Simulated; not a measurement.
# Ge2Sb2Te5 (P-3m1): the gap under strain at three levels, part 4 of 5

Does the cheap functional get the change of gap under strain right for Ge2Sb2Te5 (P-3m1)?

A semilocal functional, HSE06 and G0W0, plane waves, PAW. Known limits of the many-body steps: not at the basis limit; model gap, bands may invert with spin-orbit coupling; mesh may overstate the screening; no spin-orbit coupling; coarse k mesh.

So far. Step 16 (Uniaxial along z +4.0 %: G0W0): The gap on the mesh goes from 0.66 eV to 0.82 eV, a correction of +0.17 eV. Between the two edge states, bare exchange in place of the xc potential would open the gap by 3.30 eV, and correlation takes back 3.13 eV. The start differs from the 0.61 eV found before because this mesh misses an edge. Step 17 (Uniaxial along z +4.0 %: HSE06): The gap stands +0.24 eV against PBE.

## 19. Biaxial in xy +1.5 %: PBE

Level of this step: DFT, PBE, plane waves, PAW; PAW set soft_1.

The input, input.yaml:

```yaml
crystal:
  lattice:
    - [4.3584753912, 0.0, 0.0]
    - [-2.1792376956, 3.7745504105, 0.0]
    - [0.0, 0.0, 17.101346]
  atoms:
    - { symbol: Ge, position: [0.3333333333, 0.6666666667, 0.9000987127] }
    - { symbol: Ge, position: [0.6666666667, 0.3333333333, 0.0999012873] }
    - { symbol: Sb, position: [0.0, 0.0, 0.6861758793] }
    - { symbol: Sb, position: [0.0, 0.0, 0.3138241207] }
    - { symbol: Te, position: [0.0, 0.0, 0.0] }
    - { symbol: Te, position: [0.6666666667, 0.3333333333, 0.8034531967] }
    - { symbol: Te, position: [0.3333333333, 0.6666666667, 0.1965468033] }
    - { symbol: Te, position: [0.3333333333, 0.6666666667, 0.5879612124] }
    - { symbol: Te, position: [0.6666666667, 0.3333333333, 0.4120387876] }
kpoints:
  mp_grid: { grid: [6, 6, 2] }
  band_path:
    path:
      - [0.0, 0.0, 0.0]
      - [0.5, 0.0, 0.0]
      - [0.33333333, 0.33333333, 0.0]
      - [0.0, 0.0, 0.5]
      - [0.5, 0.0, 0.5]
      - [0.33333333, 0.33333333, 0.5]
      - [0.066666666, 0.066666666, 0.0]
    npoints: 1
hamiltonian:
  xc: pbe
  pseudopotentials: { kind: paw, paw: { folder: soft_1 } }
scf:
  occupations: { method: fermi_dirac, width: 0.02 }
  n_extra_bands: 7
output:
  eigenvalues: true
  forces: true
  stress: true
  write_density: true
  write_potential: true
  elf: true
  volumetric_format: npy
```

Command:

```console
$ dft run input.yaml --threads 2 --pin off --max-ram 92160MiB --backend cuda --events-out ev --progress --plain --runs-dir out --devices 1 --max-vram 13GiB
```

Numbers of over 12 decimals in the logs are rounded to 6 here.

Output:

```text
[...]
GPUs: using 1 of 1 available (devices: 1).
[...]
GPU FFT provider: cuFFT
GPU libraries: cuBLAS 13.8.2, cuFFT 12.4.0, cuSOLVER 12.3.4
Crystal: 9 atoms, lattice volume = 281.339 Å³
Basis set: ecut = 420 eV, 5547 PW (Γ), exchange–correlation on 60×60×240 points (8 copies of the dense FFT grid, shifted against one another)
[...]
k-point 0: bands = [... 65 lower, 7.4252, 7.5823, 7.9315, 8.5624, 8.9563, 9.0344, 9.0344, 9.5624, ... 3 higher]
  k-point 1: bands = [... 65 lower, 7.3587, 7.4433, 7.9881, 8.4799, 9.1284, 9.1785, 9.1785, 9.3913, ... 3 higher]
  k-point 2: bands = [... 65 lower, 7.5371, 7.6627, 8.1021, 8.4502, 9.2631, 9.3868, 9.9165, 9.9243, ... 3 higher]
  k-point 13: bands = [... 65 lower, 7.1175, 7.6082, 7.6082, 7.7422, 10.3394, 10.3394, 10.5829, 10.6040, ... 3 higher]
[key lines of the parts left out:]
SCF converged after 10 iterations
Free energy (F): -56460.344319 eV
Fermi energy:    8.759461 eV
P = ⅓ Tr σ = -0.4768 GPa (-4.768 kbar)
```

Run time: 10 s. Hardware: 1 × NVIDIA H100 80GB HBM3 (shared by 6 runs) with 2 threads of AMD EPYC 7R13 (Zen 3), shared host; peak memory 1.1 GiB.

This step gave:

- pressure: -0.4768 GPa
- gap: 0.3839 eV
- valence top at: Γ
- conduction bottom at: k = (0.067, 0.067, 0.000)
- least direct gap: 0.3939 eV

The gap is indirect, with the least direct gap 0.010 eV higher.

## 20. Biaxial in xy +1.5 %: G0W0

This step: G0W0 on PBE, plane waves, PAW; PAW set soft_1.

input.yaml, the sections that differ from step 19:

```yaml
kpoints:
  mp_grid: { grid: [6, 6, 2] }
scf:
  occupations: { method: fixed }
gw:
  n_empty_bands: 1027
  ecut_chi: 140.0
  qp_bands: [v3, c3]
  qp_kpoints: band_edges
  screening: { model: contour_deformation }
# crystal, hamiltonian: as in step 19
# output: removed
```

Output:

```text
GPUs: using 1 of 1 available (devices: 1).
[...]
GPU FFT provider: cuFFT
GPU libraries: cuBLAS 13.8.2, cuFFT 12.4.0, cuSOLVER 12.3.4
Crystal: 9 atoms, lattice volume = 281.339 Å³
Basis set: ecut = 420 eV, 5547 PW (Γ)
Bands: 83, of which v1, the nominal top of the filled ones, is band 69 counted from 1 (68 counted from 0)
Symmetry: 12 space group operations
[...]
k-points: 14 of 72
[...]
1    68      7.9881   -14.0234     0.0254   -13.7062  0.7458     7.6934     7.6964  root
[...]
13    69      7.7422   -14.5592     0.7154   -13.4857  0.7363     7.3753     7.3841  root
    13    70     10.3394    -9.9428    -3.5729   -13.3798  0.7268    10.2042    10.2036  root
    13    71     10.3394    -9.9428    -3.5729   -13.3798  0.7268    10.2042    10.2036  root
    13    72     10.5829   -10.2109    -3.7701   -13.8736  0.7169    10.4760    10.4755  root
[key lines of the parts left out:]
SCF converged after 12 iterations
Free energy (F): -56460.344311 eV
Fermi energy:    8.562479 eV
```

The job ended after 6.2 min (1 × NVIDIA H100 80GB HBM3 (shared by 6 runs) with 2 threads; peak memory 5.5 GiB; 11 min of CPU time).

This step gave:

```yaml
bands_summed: 1096
rpa_eps_infinity_on_this_mesh_eigenvalues: 36.64, 58.34, 58.34
plane_waves_in_the_screening_matrix: 1071
g0w0_gap_on_the_mesh: 0.5466 eV
k_of_the_valence_top: 0, 0, 0
k_of_the_conduction_bottom: 0, 0, 0
starting_gap_on_the_mesh: 0.3938 eV
least_direct_g0w0_gap_on_the_computed_points: 0.5466 eV
```

The gap on the mesh goes from 0.39 eV to 0.55 eV, a correction of +0.15 eV. Between the two edge states, bare exchange in place of the xc potential would open the gap by 3.28 eV, and correlation takes back 3.12 eV.

## 21. Biaxial in xy +1.5 %: HSE06

This step: DFT, HSE06, plane waves, PAW; PAW set soft_1.

input.yaml, as its differences from that of step 20:

```diff
@@ -17,4 +17,14 @@
   mp_grid: { grid: [6, 6, 2] }
+  band_path:
+    path:
+      - [0.0, 0.0, 0.0]
+      - [0.5, 0.0, 0.0]
+      - [0.33333333, 0.33333333, 0.0]
+      - [0.0, 0.0, 0.5]
+      - [0.5, 0.0, 0.5]
+      - [0.33333333, 0.33333333, 0.5]
+      - [0.066666666, 0.066666666, 0.0]
+    npoints: 1
 hamiltonian:
-  xc: pbe
+  xc: hse06
   pseudopotentials: { kind: paw, paw: { folder: soft_1 } }
@@ -22,7 +32,4 @@
   occupations: { method: fixed }
-gw:
-  n_empty_bands: 1027
-  ecut_chi: 140.0
-  qp_bands: [v3, c3]
-  qp_kpoints: band_edges
-  screening: { model: contour_deformation }
+  n_extra_bands: 7
+output:
+  eigenvalues: true
```

Output:

```text
[...]
GPUs: using 1 of 1 available (devices: 1).
[...]
GPU FFT provider: cuFFT
GPU libraries: cuBLAS 13.8.2, cuFFT 12.4.0, cuSOLVER 12.3.4
Crystal: 9 atoms, lattice volume = 281.339 Å³
Basis set: ecut = 420 eV, 5547 PW (Γ)
Bands: 76, of which v1, the nominal top of the filled ones, is band 69 counted from 1 (68 counted from 0)
Symmetry: 12 space group operations
[...]
k-points: 14 of 72
[...]
Fermi energy:    8.353662 eV
[...]
--- Band table (eV; the first three rows and the last of 14) ---
  k-point 0: bands = [... 65 lower, 6.9985, 7.3881, 7.7098, 8.3537, 9.0646, 9.0646, 9.0747, 9.6792, ... 3 higher]
  k-point 1: bands = [... 65 lower, 6.9319, 7.1677, 7.8099, 8.2859, 9.2189, 9.2189, 9.2391, 9.4448, ... 3 higher]
  k-point 2: bands = [... 65 lower, 7.2432, 7.2609, 7.8179, 8.2242, 9.3873, 9.4538, 10.0124, 10.0688, ... 3 higher]
  k-point 13: bands = [... 65 lower, 6.7555, 7.3012, 7.3012, 7.4204, 10.5137, 10.5137, 10.8023, 10.8023, ... 3 higher]
[key lines of the parts left out:]
Free energy (F): -56492.114400 eV
```

Run time: 1.7 min. Hardware: 1 × NVIDIA H100 80GB HBM3 (shared by 6 runs) with 2 threads; peak memory 2.1 GiB; 2.9 min of CPU time.

Numbers from this step:

```yaml
gap: 0.6510 eV
valence_top_at: Γ
conduction_bottom_at: k = (0.067, 0.067, 0.000)
least_direct_gap: 0.7109 eV
```

The gap stands +0.27 eV against PBE.

## 22. Uniaxial along x +4.0 %: relaxing the ions

This step: DFT, PBE, plane waves, PAW; PAW set soft_1.

The cell differs from the one that the last finished run ended in (a 4.358 → 4.466 Å, b 4.358 → 4.338 Å, γ 120.0 → 121.0°).

The input, input.yaml:

```yaml
crystal:
  lattice:
    - [4.4658270018, 0.0, 0.0]
    - [-2.2329135009, 3.7187688774, 0.0]
    - [0.0, 0.0, 17.101346]
  atoms:
    - { symbol: Ge, position: [0.3333333333, 0.6666666667, 0.8998167825] }
    - { symbol: Ge, position: [0.6666666667, 0.3333333333, 0.1001832175] }
    - { symbol: Sb, position: [0.0, 0.0, 0.6846797893] }
    - { symbol: Sb, position: [0.0, 0.0, 0.3153202107] }
    - { symbol: Te, position: [0.0, 0.0, 0.0] }
    - { symbol: Te, position: [0.6666666667, 0.3333333333, 0.8026262036] }
    - { symbol: Te, position: [0.3333333333, 0.6666666667, 0.1973737964] }
    - { symbol: Te, position: [0.3333333333, 0.6666666667, 0.5850722908] }
    - { symbol: Te, position: [0.6666666667, 0.3333333333, 0.4149277092] }
kpoints:
  mp_grid: { grid: [6, 6, 2] }
hamiltonian:
  xc: pbe
  pseudopotentials: { kind: paw, paw: { folder: soft_1 } }
scf:
  occupations: { method: fermi_dirac, width: 0.02 }
relax:
  f_tol: 0.01
output:
  write_density: true
  write_potential: true
  elf: true
  volumetric_format: npy
```

Output:

```text
GPUs: using 1 of 1 available (devices: 1).
[...]
GPU FFT provider: cuFFT
GPU libraries: cuBLAS 13.8.2, cuFFT 12.4.0, cuSOLVER 12.3.4
Crystal: 9 atoms, lattice volume = 284.009 Å³
Basis set: ecut = 420 eV, 5575 PW (Γ), exchange–correlation on 60×60×240 points (8 copies of the dense FFT grid, shifted against one another)
Bands: 83, of which v1, the nominal top of the filled ones, is band 69 counted from 1 (68 counted from 0)
[...]
atoms:
    - { symbol: Ge, position: [0.335366, 0.670732, 0.900380] }
    - { symbol: Ge, position: [0.664634, 0.329268, 0.099620] }
    - { symbol: Sb, position: [0.00792783, 0.015856, 0.687016] }
    - { symbol: Sb, position: [-0.00792783, -0.015856, 0.312984] }
    - { symbol: Te, position: [0.0, 0.0, 0] }
    - { symbol: Te, position: [0.670418, 0.340836, 0.804028] }
    - { symbol: Te, position: [0.329582, 0.659164, 0.195972] }
    - { symbol: Te, position: [0.343937, 0.687873, 0.589301] }
    - { symbol: Te, position: [0.656063, 0.312127, 0.410699] }
[key lines of the parts left out:]
SCF converged after 2 iterations
Free energy (F): -56460.286645 eV
Fermi energy:    8.550423 eV
```

Wall time 18 s (1 × NVIDIA H100 80GB HBM3 (shared by 6 runs) with 2 threads); peak memory 1.2 GiB; 23 s of CPU time.

The steps of the relaxation:

```
step  energy less that of the first step (eV)  largest force component (eV/Å)
   1                                   0.0000                          0.1753
   2                                  -0.0131                          0.0864
   3                                  -0.0156                          0.0097
   4                                  -0.0156                          0.0097
```

Forces are held to the 4 operations that the run works with; a distortion that breaks them can't arise in this run.

The atoms that moved most (Å):

```
atom     dx      dy      dz  length
 Te8  0.000   0.079   0.072   0.107
 Te9  0.000  -0.079  -0.072   0.107
 Sb4  0.000  -0.059  -0.040   0.071
 Sb3  0.000   0.059   0.040   0.071
 Te6  0.000   0.028   0.024   0.037
 Te7  0.000  -0.028  -0.024   0.037
 Ge1  0.000   0.015   0.010   0.018
 Ge2  0.000  -0.015  -0.010   0.018
```

Final coordinates:

```cif
data_structure
_symmetry_space_group_name_H-M 'P 1'
_symmetry_Int_Tables_number 1
_cell_length_a 4.4658
_cell_length_b 4.3376
_cell_length_c 17.1013
_cell_angle_alpha 90.000
_cell_angle_beta 90.000
_cell_angle_gamma 120.982
_cell_volume 284.01
loop_
_atom_site_label
_atom_site_type_symbol
_atom_site_fract_x
_atom_site_fract_y
_atom_site_fract_z
_atom_site_occupancy
Ge1 Ge 0.33537 0.67073 0.90038 1
Ge2 Ge 0.66463 0.32927 0.09962 1
Sb3 Sb 0.00793 0.01586 0.68702 1
Sb4 Sb 0.99207 0.98414 0.31298 1
Te5 Te 0.00000 0.00000 0.00000 1
Te6 Te 0.67042 0.34084 0.80403 1
Te7 Te 0.32958 0.65916 0.19597 1
Te8 Te 0.34394 0.68787 0.58930 1
Te9 Te 0.65606 0.31213 0.41070 1
```

## 23. Uniaxial along x +4.0 %: PBE

The input, input.yaml:

```yaml
crystal:
  lattice:
    - [4.4658270018, 0.0, 0.0]
    - [-2.2329135009, 3.7187688774, 0.0]
    - [0.0, 0.0, 17.101346]
  atoms:
    - { symbol: Ge, position: [0.3353662307, 0.6707324614, 0.9003796664] }
    - { symbol: Ge, position: [0.6646337693, 0.3292675386, 0.0996203336] }
    - { symbol: Sb, position: [0.0079278291, 0.0158556581, 0.6870163505] }
    - { symbol: Sb, position: [-0.0079278291, -0.0158556581, 0.3129836495] }
    - { symbol: Te, position: [0.0, 0.0, 0.0] }
    - { symbol: Te, position: [0.6704181848, 0.3408363695, 0.8040275366] }
    - { symbol: Te, position: [0.3295818152, 0.6591636305, 0.1959724634] }
    - { symbol: Te, position: [0.3439367183, 0.6878734365, 0.5893006127] }
    - { symbol: Te, position: [0.6560632817, 0.3121265635, 0.4106993873] }
kpoints:
  mp_grid: { grid: [6, 6, 2] }
  band_path:
    path:
      - [0.0, 0.0, 0.0]
      - [0.5, 0.0, 0.0]
      - [0.33333333, 0.33333333, 0.0]
      - [0.0, 0.0, 0.5]
      - [0.5, 0.0, 0.5]
      - [0.33333333, 0.33333333, 0.5]
      - [0.066666666, 0.066666666, 0.0]
    npoints: 1
hamiltonian:
  xc: pbe
  pseudopotentials: { kind: paw, paw: { folder: soft_1 } }
scf:
  occupations: { method: fermi_dirac, width: 0.02 }
  n_extra_bands: 7
output:
  eigenvalues: true
  forces: true
  stress: true
```

Output:

```text
[...]
GPUs: using 1 of 1 available (devices: 1).
[...]
GPU FFT provider: cuFFT
GPU libraries: cuBLAS 13.8.2, cuFFT 12.4.0, cuSOLVER 12.3.4
Crystal: 9 atoms, lattice volume = 284.009 Å³
Basis set: ecut = 420 eV, 5575 PW (Γ), exchange–correlation on 60×60×240 points (8 copies of the dense FFT grid, shifted against one another)
[...]
k-point 0: bands = [... 65 lower, 7.3325, 7.4273, 7.8011, 8.3961, 8.6932, 8.8288, 9.0620, 9.2640, ... 3 higher]
  k-point 1: bands = [... 65 lower, 7.2189, 7.3677, 7.8562, 8.3139, 8.8277, 8.9435, 9.1003, 9.2109, ... 3 higher]
  k-point 2: bands = [... 65 lower, 7.4309, 7.4599, 7.9429, 8.1595, 8.9881, 9.1747, 9.6629, 9.7332, ... 3 higher]
  k-point 25: bands = [... 65 lower, 6.8950, 7.5380, 8.0165, 8.0508, 9.4428, 9.7896, 9.8516, 10.6616, ... 3 higher]
[key lines of the parts left out:]
SCF converged after 10 iterations
Free energy (F): -56460.286645 eV
Fermi energy:    8.550399 eV
P = ⅓ Tr σ = -0.7461 GPa (-7.461 kbar)
```

Elapsed: 8.4 s, on 1 × NVIDIA H100 80GB HBM3 (shared by 6 runs) with 2 threads; peak memory 1 GiB; 12 s of CPU time.

This step gave:

```
pressure             : -0.7461 GPa
gap                  : 0.2971 eV
valence top at       : Γ
conduction bottom at : Γ
least direct gap     : 0.2971 eV
```

The gap is direct, at Γ.

[end of part 4 of 5]

[Paths, hosts, dates, memory and timing lines, banners, echoed tables and standing remarks are left out of the program output.]

[Logs are printed without paths, hosts, clocks, repeated set-up lines and the standing remarks that a program may print on its own settings, such as how far it seeks lower states.]

[Runs of the session that timed out or met a known fault of the program may be left out.]

[Cells called generated may have been cut or substituted from an entry of the Crystallography Open Database or the Materials Project.]

[Hosts, paths, dates, database ids (printed as entryN), source tags and the programs' standing remarks are cut or masked in the printed files.]
